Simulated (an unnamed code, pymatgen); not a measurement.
# From a powder pattern to the unit cell

A single-phase powder gives the lines below with neutrons of λ = 1.909 Å. Its formula is LuZn2Si2. Its calculated density is 6.99 g/cm³.

Simulated with pymatgen: kinematic powder neutron diffraction, constant wavelength, bound coherent scattering lengths of natural elements, Lorentz factor 1/(sin² θ cos θ), nuclear scattering alone; isotropic B of 0.83 Å² (Lu), 1.06 Å² (Zn) and 1.82 Å² (Si). Listed are all lines between 0° and 80°.

```
2θ (°)   d (Å)      I
19.852  5.5373    1.4
29.801  3.7119    0.3
40.073  2.7859    2.4
40.334  2.7686    9.6
41.505  2.6938   31.3
45.106  2.4887  100.0
57.965  1.9699   52.6
58.163  1.9638   18.1
59.257  1.9307   32.5
61.900  1.8560    0.6
62.280  1.8458    2.8
66.535  1.7401    0.3
72.978  1.6051   14.2
73.779  1.5901   22.1
76.681  1.5387   17.5
```

Q: What are the crystal system, the lattice parameters and the possible space groups?

The lines index on tetragonal axes, where 1/d² = (h² + k²)/a² + l²/c². Least squares over the listed lines gives 1/a² = 0.064424 and 1/c² = 0.008154 Å⁻².

| 2θ (°) | 1/d² obs | hkl | 1/d² calc |
| --- | --- | --- | --- |
| 19.852 | 0.03261 | 002 | 0.03261 |
| 29.801 | 0.07258 | 101 | 0.07258 |
| 40.073 | 0.12885 | 110 | 0.12885 |
| 40.334 | 0.13046 | 004 | 0.13046 |
| 41.505 | 0.13781 | 103 | 0.13781 |
| 45.106 | 0.16146 | 112 | 0.16146 |
| 57.965 | 0.25770 | 200 | 0.25770 |
| 58.163 | 0.25931 | 114 | 0.25930 |
| 59.257 | 0.26826 | 105 | 0.26826 |
| 61.900 | 0.29031 | 202 | 0.29031 |
| 62.280 | 0.29353 | 006 | 0.29353 |
| 66.535 | 0.33028 | 211 | 0.33027 |
| 72.978 | 0.38815 | 204 | 0.38815 |
| 73.779 | 0.39550 | 213 | 0.39550 |
| 76.681 | 0.42238 | 116 | 0.42238 |

Cell: a = 3.9398 Å, c = 11.0746 Å; volume 171.9 Å³.

All indices obey h+k+l=2n, so the lattice is body-centred (I). The space group sets no further condition on zones or rows. Absences alone leave I4, I-4, I4/m, I422, I4mm, I-4m2, I-42m and I4/mmm; intensities must choose among them.

Z = ρV/(1.6605 M) = 6.99 × 171.9/(1.6605 × 361.96) = 2.00, so Z = 2.

The structure behind the pattern is LuZn₂Si₂ in I4/mmm (no. 139):

| site | atom | x | y | z |
| --- | --- | --- | --- | --- |
| 2a | Lu | 0 | 0 | 0 |
| 4d | Zn | 1/2 | 0 | 1/4 |
| 4e | Si | 1/2 | 1/2 | 0.1060 |

A made-up structure: cell and coordinates come from a PBE relaxation of a made-up starting structure.

Run times and hardware (LuZn2Si2), all on 4 threads of Intel Xeon Platinum 8559C (Emerald Rapids), shared host:

| program | run | level | atoms | k-mesh | cutoff | wall time |
| --- | --- | --- | --- | --- | --- | --- |
| pymatgen | neutron powder pattern | – | – | – | – | 1.2 s |
| unnamed code | cell relaxation | PBE | 5 | 9×9×9 | 420 eV | 25 s |

[Logs are printed without paths, hosts, clocks, repeated set-up lines and the standing remarks that a program may print on its own settings, such as how far it seeks lower states.]

[A formula made up here can match a known compound.]
